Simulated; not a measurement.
**λ, α²F and ρ(T) of CdAu in the L11 ordering**

The plan: relax CdAu in the L11 ordering, check its phonons, and, if the lattice is stable, compute its Eliashberg function and ρ(T).

Calculated with an electronic-structure code; DFT PBE, scalar-relativistic, plane waves, PAW.

The structure was built from a prototype and need not be the compound's stable phase.

## (1) Starting point

It takes space group R-3m (No. 166, trigonal). Conventional cell: a = 3.011 Å, b = 3.011 Å, c = 14.749 Å, α = 90.00°, β = 90.00°, γ = 120.00°. Nearest to Au lie 6 Cd at 3.01 Å and 6 Au at 3.01 Å. Cd has 6 Au at 3.01 Å and 6 Cd at 3.01 Å nearest. Farther neighbours are not listed.

## (2) Relaxing cell and atoms

Lattice constant and positions set the bands and the force constants, so the cell is relaxed first.

The input, input.yaml:

```yaml
crystal:
  lattice:
    - [4.25768, 2.12884, 2.12884]
    - [2.12884, 4.25768, 2.12884]
    - [2.12884, 2.12884, 4.25768]
  atoms:
    - { symbol: Au, position: [0.0, 0.0, 0.0] }
    - { symbol: Cd, position: [0.5, 0.5, 0.5] }
kpoints:
  mp_grid: { grid: [12, 12, 12] }
hamiltonian:
  xc: pbe
scf:
  occupations: { method: gaussian, width: 0.1 }
output:
  forces: true
  stress: true
  eigenvalues: true
relax:
  adjacent_minimum: "off"
  f_tol: 0.005
  max_steps: 80
  cell: { stress_tol: 0.05 }
```

Command:

```console
$ dft run input.yaml --threads 4 --pin off --max-ram 8192MiB --backend cpu --events-out ev --progress --plain --runs-dir out
```

Numbers of over 12 decimals in the logs are rounded to 6 here.

Output:

```text
basis.fft_grid_basis auto: the FFT boxes are laid along the combinations [[1, 0, -1], [0, 1, -1], [0, 0, 1]] of the cell's own vectors, 3.011, 3.011 and 5.215 Å long. The dense box has 24×24×36 points. Along the cell's own vectors, as sized, it would have 36×36×36, 2.25 times as many. Of the 12 symmetry operations that the crystal satisfies within crystal.symmetry.tolerance (time reversal apart; of a slab, those that [...]
Engine: dft, x86_64-unknown-linux-gnu
Pseudopotentials: kind: paw
Pseudopotential: Au, paw, valence charge 19, recommended cutoff 420 eV (normal), Au.paw
Pseudopotential: Cd, paw, valence charge 20, recommended cutoff 420 eV (normal), Cd.paw
Functional definition: PBE
  parameter kappa = 0.804
  parameter beta = 0.066725
  exchange = pbe_x(kappa = kappa, mu = beta*pi^2/3)
  correlation = pbe_c(beta = beta)
Crystal: 2 atoms, lattice volume = 38.591 Å³
Basis set: ecut = 420 eV, 707 PW (Γ), FFT grids on a1−a3, a2−a3, a3, exchange–correlation on 48×48×72 points (8 copies of the dense FFT grid, shifted against one another)
Bands: 24, of which v1, the nominal top of the filled ones, is band 20 counted from 1 (19 counted from 0)
Symmetry: 12 space group operations
Space group: R-3m (ITA 166), of the structure as read, at distance tolerance 3.4e-5 Å
k-points: 189 of 1728
Non-local potential: Au, projectors of the file, l = 0: 3, l = 1: 2, l = 2: 2, l = 3: 1
Non-local potential: Cd, projectors of the file, l = 0: 3, l = 1: 2, l = 2: 2, l = 3: 1
PAW form: soft (Blöchl's): semilocal exchange-correlation on the pseudo side does not see the compensation charge
PAW one-centre angular grid: Au, 590 points (default); XC on 64 Gauss nodes
PAW one-centre angular grid: Cd, 590 points (default); XC on 64 Gauss nodes
Initial density: superposition of atomic densities (neutral atoms: chi_scale 0, normalization atom), corrected by the library's trained network
Initial wavefunctions: pseudopotential atomic-orbital guess
Functional: x = pbe(κ = 0.804, μ = 0.219515), c = pbe(β = 0.066725)
SCF iter   1: F=—  HF=-21403.961004 eV  |F-HF|=—  |Δ(HF+E_count)|=         —  Δρ=1.86e-3  dr2=1.39e-3  ethr=1.77e-3  ⟨swp⟩=5.3  Hψ=17457  notcnv=0
preconditioner: auto → Kerker (q_TF=auto, 2.733 Å⁻¹)  [metal: Δε(μ)=0.034 eV  Ē_g=12.522 eV  σ=0.100 eV  W_gap=0.19  n_scr=16 (ndim 8)  ℏωp=28.7 eV  f_vac=0.000  D(μ)=0.71/eV (n_scr^D=2)]
SCF iter   2: F=—  HF=-21403.961593 eV  |F-HF|=—  |Δ(HF+E_count)|=   5.89e-4  Δρ=8.78e-4  dr2=2.66e-4  ethr=3.56e-6  ⟨swp⟩=2.5  Hψ=8611  notcnv=0
SCF iter   3: F=—  HF=-21403.961594 eV  |F-HF|=—  |Δ(HF+E_count)|=   9.96e-7  Δρ=3.18e-4  dr2=3.91e-5  ethr=6.83e-7  ⟨swp⟩=2.0  Hψ=5429  notcnv=0
SCF iter   4: F=—  HF=-21403.961602 eV  |F-HF|=—  |Δ(HF+E_count)|=   8.12e-6  Δρ=7.41e-5  dr2=3.51e-6  ethr=1.00e-7  ⟨swp⟩=2.0  Hψ=7857  notcnv=0
SCF iter   5: F=—  HF=-21403.961602 eV  |F-HF|=—  |Δ(HF+E_count)|=   1.24e-7  Δρ=3.60e-5  dr2=3.76e-7  ethr=8.99e-9  ⟨swp⟩=2.1  Hψ=6313  notcnv=0
SCF iter   6: F=-21403.961602 eV  HF=-21403.961602 eV  |F-HF|=3.02e-9  |Δ(HF+E_count)|=   4.85e-8  Δρ=6.50e-6  dr2=1.52e-8  ethr=2.56e-10  ⟨swp⟩=5.5  Hψ=17673  notcnv=0
SCF 1 converged in 6 iterations: F = -21403.961602 eV  dr2 = 1.52e-8
  greatest PAW one-centre occupation: 1.000 electrons in one spin orbital (limit 2), on the Au atom at site 0 (counted from 0), in its partial waves of l = 0
relax step   1: F+E_penalty+E_count = -21403.96160164 eV  Δ(F+E_penalty+E_count) = +0.000e0 eV  max|allowed force component| = 1.010e-28 eV/Å  Δτ_max = 0.0000 Å  P = +0.488 GPa  Ω = 38.591 Å³  (6 SCF iters, dr2 threshold 1.00e-7 eV, accepted)
Crystal: 2 atoms, lattice volume = 38.963 Å³
Basis set: ecut = 420 eV, 747 PW (Γ), FFT grids on a1−a3, a2−a3, a3, exchange–correlation on 48×48×72 points (8 copies of the dense FFT grid, shifted against one another)
Initial density: handed on by an earlier stage of this run
Initial wavefunctions: those handed on with the density
iter 1 solved again at ethr=1.94e-5 eV; its pass at ethr=3.10e-3 eV (dr2=7.56e-3 eV) is discarded
SCF iter   1: F=—  HF=-21403.987973 eV  |F-HF|=—  |Δ(HF+E_count)|=         —  Δρ=3.33e-3  dr2=7.34e-3  ethr=1.94e-5  ⟨swp⟩=2.1  Hψ=24418  notcnv=0
preconditioner: auto → Kerker (q_TF=auto, 2.729 Å⁻¹)  [metal: Δε(μ)=0.089 eV  Ē_g=12.420 eV  σ=0.100 eV  W_gap=0.47  n_scr=16 (ndim 8)  ℏωp=28.5 eV  f_vac=0.000  D(μ)=0.37/eV (n_scr^D=0)]
SCF iter   2: F=—  HF=-21403.986924 eV  |F-HF|=—  |Δ(HF+E_count)|=   1.05e-3  Δρ=1.91e-3  dr2=2.96e-3  ethr=1.88e-5  ⟨swp⟩=1.0  Hψ=4536  notcnv=0
SCF iter   3: F=—  HF=-21403.986186 eV  |F-HF|=—  |Δ(HF+E_count)|=   7.38e-4  Δρ=4.22e-4  dr2=2.89e-4  ethr=7.59e-6  ⟨swp⟩=1.5  Hψ=4649  notcnv=0
SCF iter   4: F=—  HF=-21403.986101 eV  |F-HF|=—  |Δ(HF+E_count)|=   8.60e-5  Δρ=1.99e-4  dr2=1.93e-5  ethr=7.41e-7  ⟨swp⟩=1.8  Hψ=4969  notcnv=0
SCF iter   5: F=—  HF=-21403.986116 eV  |F-HF|=—  |Δ(HF+E_count)|=   1.53e-5  Δρ=6.18e-5  dr2=1.41e-6  ethr=4.96e-8  ⟨swp⟩=2.2  Hψ=6807  notcnv=0
SCF iter   6: F=-21403.986116 eV  HF=-21403.986116 eV  |F-HF|=9.60e-10  |Δ(HF+E_count)|=   1.36e-7  Δρ=1.58e-5  dr2=5.86e-8  ethr=5.13e-10  ⟨swp⟩=6.2  Hψ=19344  notcnv=0
SCF 2 converged in 6 iterations: F = -21403.986116 eV  dr2 = 5.86e-8
relax step   2: F+E_penalty+E_count = -21403.98611568 eV  Δ(F+E_penalty+E_count) = -2.451e-2 eV  max|allowed force component| = 1.935e-28 eV/Å  Δτ_max = 0.0000 Å  P = -0.202 GPa  Ω = 38.963 Å³  energy of the carried Pulay correction = -1.272e-4 eV  (6 SCF iters, dr2 threshold 2.00e-7 eV, accepted)
Crystal: 2 atoms, lattice volume = 38.616 Å³
Basis set: ecut = 420 eV, 729 PW (Γ), FFT grids on a1−a3, a2−a3, a3, exchange–correlation on 48×48×72 points (8 copies of the dense FFT grid, shifted against one another)
iter 1 solved again at ethr=2.70e-6 eV; its pass at ethr=3.10e-3 eV (dr2=1.05e-3 eV) is discarded
SCF iter   1: F=—  HF=-21403.986649 eV  |F-HF|=—  |Δ(HF+E_count)|=         —  Δρ=1.30e-3  dr2=7.84e-4  ethr=2.70e-6  ⟨swp⟩=2.0  Hψ=25850  notcnv=0
preconditioner: auto → Kerker (q_TF=auto, 2.733 Å⁻¹)  [metal: Δε(μ)=0.072 eV  Ē_g=12.477 eV  σ=0.100 eV  W_gap=0.38  n_scr=16 (ndim 8)  ℏωp=28.7 eV  f_vac=0.000  D(μ)=0.43/eV (n_scr^D=2)]
SCF iter   2: F=—  HF=-21403.986491 eV  |F-HF|=—  |Δ(HF+E_count)|=   1.59e-4  Δρ=6.48e-4  dr2=1.61e-4  ethr=2.01e-6  ⟨swp⟩=1.2  Hψ=4569  notcnv=0
SCF iter   3: F=—  HF=-21403.986457 eV  |F-HF|=—  |Δ(HF+E_count)|=   3.34e-5  Δρ=1.86e-4  dr2=9.57e-6  ethr=4.13e-7  ⟨swp⟩=2.0  Hψ=5560  notcnv=0
SCF iter   4: F=—  HF=-21403.986457 eV  |F-HF|=—  |Δ(HF+E_count)|=   5.81e-7  Δρ=3.30e-5  dr2=7.44e-7  ethr=2.45e-8  ⟨swp⟩=2.2  Hψ=8054  notcnv=0
SCF iter   5: F=-21403.986456 eV  HF=-21403.986457 eV  |F-HF|=9.51e-8  |Δ(HF+E_count)|=   1.02e-7  Δρ=1.35e-5  dr2=1.20e-7  ethr=5.13e-10  ⟨swp⟩=5.0  Hψ=17907  notcnv=0
SCF 3 converged in 5 iterations: F = -21403.986456 eV  dr2 = 1.20e-7
relax step   3: F+E_penalty+E_count = -21403.98645643 eV  Δ(F+E_penalty+E_count) = -3.408e-4 eV  max|allowed force component| = 2.693e-28 eV/Å  Δτ_max = 0.0000 Å  P = +0.824 GPa  Ω = 38.616 Å³  energy of the carried Pulay correction = +1.087e-5 eV  (5 SCF iters, dr2 threshold 2.00e-7 eV, accepted)
[...]
relax step   4: F+E_penalty+E_count = -21403.98725371 eV  Δ(F+E_penalty+E_count) = -7.973e-4 eV  max|allowed force component| = 4.038e-28 eV/Å  Δτ_max = 0.0000 Å  P = -0.018 GPa  Ω = 38.951 Å³  energy of the carried Pulay correction = -1.185e-4 eV  (6 SCF iters, dr2 threshold 2.00e-7 eV, accepted)
Initial wavefunctions: pseudopotential atomic-orbital guess (no wavefunctions were taken with the density)
iter 1 solved again at ethr=6.04e-9 eV; its pass at ethr=3.10e-3 eV (dr2=2.36e-6 eV) is discarded
SCF iter   1: F=—  HF=-21403.987226 eV  |F-HF|=—  |Δ(HF+E_count)|=         —  Δρ=2.52e-4  dr2=1.11e-6  ethr=6.04e-9  ⟨swp⟩=3.8  Hψ=30023  notcnv=0
preconditioner: auto → Kerker (q_TF=auto, 2.729 Å⁻¹)  [metal: Δε(μ)=0.095 eV  Ē_g=12.414 eV  σ=0.100 eV  W_gap=0.50  n_scr=16 (ndim 8)  ℏωp=28.5 eV  f_vac=0.000  D(μ)=0.42/eV (n_scr^D=2)]
SCF iter   2: F=—  HF=-21403.987296 eV  |F-HF|=—  |Δ(HF+E_count)|=   6.96e-5  Δρ=1.29e-4  dr2=3.00e-7  ethr=2.84e-9  ⟨swp⟩=1.0  Hψ=4536  notcnv=0
SCF iter   3: F=—  HF=-21403.987320 eV  |F-HF|=—  |Δ(HF+E_count)|=   2.39e-5  Δρ=2.73e-6  dr2=1.58e-9  ethr=7.69e-10  ⟨swp⟩=2.0  Hψ=6547  notcnv=0
SCF iter   4: F=—  HF=-21403.987320 eV  |F-HF|=—  |Δ(HF+E_count)|=   1.14e-9  Δρ=1.02e-6  dr2=3.85e-10  ethr=4.06e-12  ⟨swp⟩=2.2  Hψ=7779  notcnv=0
SCF iter   5: F=—  HF=-21403.987320 eV  |F-HF|=—  |Δ(HF+E_count)|=  1.20e-10  Δρ=2.35e-7  dr2=5.78e-11  ethr=1.00e-12  ⟨swp⟩=2.5  Hψ=6567  notcnv=0
SCF iter   6: F=-21403.987320 eV  HF=-21403.987320 eV  |F-HF|=0.00e0  |Δ(HF+E_count)|=  3.64e-12  Δρ=7.14e-8  dr2=4.65e-12  ethr=1.00e-12  ⟨swp⟩=5.1  Hψ=17793  notcnv=0
SCF 5 converged in 6 iterations: F = -21403.987320 eV  dr2 = 4.65e-12
relax step   5: F+E_penalty+E_count = -21403.98731985 eV  Δ(F+E_penalty+E_count) = -6.614e-5 eV  max|allowed force component| = 2.903e-28 eV/Å  Δτ_max = 0.0000 Å  P = -0.025 GPa  Ω = 38.951 Å³  stress off target by 2.92e-2 GPa  SCF on the basis re-selected at this cell (its energy is not comparable with the rows above)  (6 SCF iters)
basis re-selected at this cell: Δ(F+E_penalty+E_count) = -6.614e-5 eV, ΔP = -0.007 GPa vs the last step (what re-selecting the basis moved, of the pressure what is left beyond the Pulay correction that the steps carried, after the strain that the cell walked since its last selection, with what the two solves' SCF thresholds leave and, on support functions, any second-order correction that the steps lacked; it is no m [...]
SCF converged after 6 iterations
Free energy (F): -21403.987320 eV
Harris-Foulkes:  -21403.987320 eV  (|F-HF|=0.00e0)
Internal energy: -21403.985237 eV  (E = F + TS)
E sigma→0 (E₀):  -21403.986278 eV
Entropy (-TS):   -0.002083 eV (-1.041 meV/atom)
Fermi energy:    17.041285 eV
--- Per-component energies (eV) ---
  E_band       = -619.787162
  E_kinetic    = 1108.923753
  E_local      = -4659.519452  (includes V_loc(G=0)·N_el)
  E_nonlocal   = 106.327641
  E_hartree    = 2110.883307
  E_xc         = -405.016727
  E_vxc        = -497.235205  (∫ρ·V_xc dr)
  E_paw        = -13788.861472  (= ΣΔE_a)
  E_vpaw       = -900.052046  (= ΣTr[D̂ρ^β])
  E_aug_tail   = 0.001469  (compensation charges beyond the density's cutoff)
  E_ewald      = -5876.723756
  E_smearing   = -0.002083  (= −TS)
  E_closure    = 0.000000  (closes the sum)
  Σ components = -21403.987320   (vs F -21403.987320, Δ=0.00e0)
--- Forces (eV/Å), atoms counted from 1 ---
  atom   1  Au    -0.00000000     0.00000000     0.00000000
  atom   2  Cd     0.00000000    -0.00000000    -0.00000000
  max |Σ_I F_I| component: 4.96e-28 eV/Å
--- Stress (GPa, compression-positive) ---
       -0.024555       0.004640       0.004640
        0.004640      -0.024555       0.004640
        0.004640       0.004640      -0.024555
  P = ⅓ Tr σ = -0.0246 GPa (-0.246 kbar)
--- Band table (eV; the first three rows and the last of 189) ---
  k-point 0: bands = [... 16 lower, 12.8621, 13.7885, 13.7885, 15.7631, 18.5263, 29.7719, 30.4890, 30.4890]
  k-point 1: bands = [... 16 lower, 12.9585, 13.4840, 13.7537, 16.1799, 18.6501, 28.8876, 29.9925, 30.1281]
  k-point 2: bands = [... 16 lower, 12.9708, 13.2328, 13.6580, 16.9240, 19.1515, 26.2473, 29.3181, 29.6051]
  k-point 188: bands = [... 16 lower, 12.7689, 12.7689, 13.6396, 13.6396, 26.3912, 27.1156, 31.0206, 31.3515]
--- Relaxed structure (4 steps of the walk, 4 accepted, 1 SCFs on fresh bases) ---
  F+E_penalty+E_count = -21403.98731985 eV   max|allowed force component| = 2.903e-28 eV/Å   (the final SCF, on the basis selected at the relaxed cell)
  cell:  # Å, volume = 38.9507 Å³
    - [4.184078, 2.003393, 2.003393]
    - [2.003393, 4.184078, 2.003393]
    - [2.003393, 2.003393, 4.184078]
  atoms:
    - { symbol: Au, position: [0, 0, 0] }
    - { symbol: Cd, position: [0.500000, 0.500000, 0.5] }
```

Elapsed: 7 s, on 4 threads of Intel Xeon Platinum 8488C (Sapphire Rapids), shared host; peak memory 0.5 GiB; 26 s of CPU time.

Step by step:

```tsv
step	energy less that of the first step (eV)	largest force component (eV/Å)	pressure (GPa)	volume (Å³)
1	0.0000	0.0000	0.49	38.59
2	-0.0245	0.0000	-0.20	38.96
3	-0.0249	0.0000	0.82	38.62
4	-0.0257	0.0000	-0.02	38.95
5*	-0.0257	0.0000	-0.02	38.95
```

Relaxation steps marked * repeat the geometry before them on a plane-wave basis chosen anew for their cell, so energy and pressure can jump there.

Forces are held to the 12 operations that the run works with; a distortion that breaks them can't arise in this run.

```tsv
conventional cell, symmetrised	before	after	change
a (Å)	3.011	3.084	+2.4 %
b (Å)	3.011	3.084	+2.4 %
c (Å)	14.749	14.187	-3.8 %
volume (Å³/atom)	19.30	19.48	+0.9 %
```

The relaxed structure:

```
Au Cd
1.0
     4.18408    2.00339    2.00339
     2.00339    4.18408    2.00339
     2.00339    2.00339    4.18408
Au Cd
1 1
Direct
  0.00000 0.00000 0.00000
  0.50000 0.50000 0.50000
```

This step gave:

* pressure: -0.02455 GPa
* volume per atom: 19.48 Å³
* metallic on mesh: yes
* gap on the k-mesh: 0 eV

The largest force is now zero by symmetry and the largest stress component 0.025 GPa.

## (3) Tight relaxation

No force is left; the cell is relaxed once more with another smearing and tight thresholds.

input.yaml, the sections that differ from step 2:

```yaml
crystal:
  lattice:
    - [4.1840782378, 2.0033928383, 2.0033928383]
    - [2.0033928383, 4.1840782378, 2.0033928383]
    - [2.0033928383, 2.0033928383, 4.1840782378]
  atoms:
    - { symbol: Au, position: [0.0, 0.0, 0.0] }
    - { symbol: Cd, position: [0.5, 0.5, 0.5] }
scf:
  occupations: { method: methfessel_paxton, width: 0.2 }
relax:
  adjacent_minimum: "off"
  f_tol: 0.001
  max_steps: 60
  cell: { stress_tol: 0.01 }
# kpoints, hamiltonian, output: as in step 2
```

Output:

```text
[the first part of the log is left out]
  E_hartree    = 2110.734235
  E_xc         = -405.021529
  E_vxc        = -497.241726  (∫ρ·V_xc dr)
  E_paw        = -13788.862675  (= ΣΔE_a)
  E_vpaw       = -900.054070  (= ΣTr[D̂ρ^β])
  E_aug_tail   = 0.001469  (compensation charges beyond the density's cutoff)
  E_ewald      = -5877.014245
  E_smearing   = 0.000720  (= −TS)
  E_closure    = -0.000000  (closes the sum)
  Σ components = -21403.985652   (vs F -21403.985652, Δ=0.00e0)
[...]
--- Stress (GPa, compression-positive) ---
        0.002429      -0.001149      -0.001149
       -0.001149       0.002429      -0.001149
       -0.001149      -0.001149       0.002429
  P = ⅓ Tr σ = 0.0024 GPa (0.024 kbar)
--- Band table (eV; the first three rows and the last of 189) ---
[...]
--- Relaxed structure (3 steps of the walk, 3 accepted, 1 SCFs on fresh bases) ---
[...]
cell:  # Å, volume = 38.9440 Å³
    - [4.183058, 2.002076, 2.002076]
    - [2.002076, 4.183058, 2.002076]
    - [2.002076, 2.002076, 4.183058]
  atoms:
    - { symbol: Au, position: [0, 0, 0] }
    - { symbol: Cd, position: [0.500000, 0.500000, 0.500000] }
```

The job ended after 5.1 s (4 threads; peak memory 0.53 GiB; 18 s of CPU time).

Little changed from the start: no atom moved by 0.005 Å and no cell edge by 0.1 %.

Numbers from this step:

```yaml
pressure: 0.002429 GPa
volume_per_atom: 19.47 Å³
```

The largest force is now zero by symmetry and the largest stress component 0.0024 GPa, small enough for phonons.

(Continued in part 2 of 4.)

[Logs are printed without paths, hosts, clocks, repeated set-up lines and the standing remarks that a program may print on its own settings, such as how far it seeks lower states.]

[Hosts, paths, dates, database ids (printed as entryN), source tags and the programs' standing remarks are cut or masked in the printed files.]
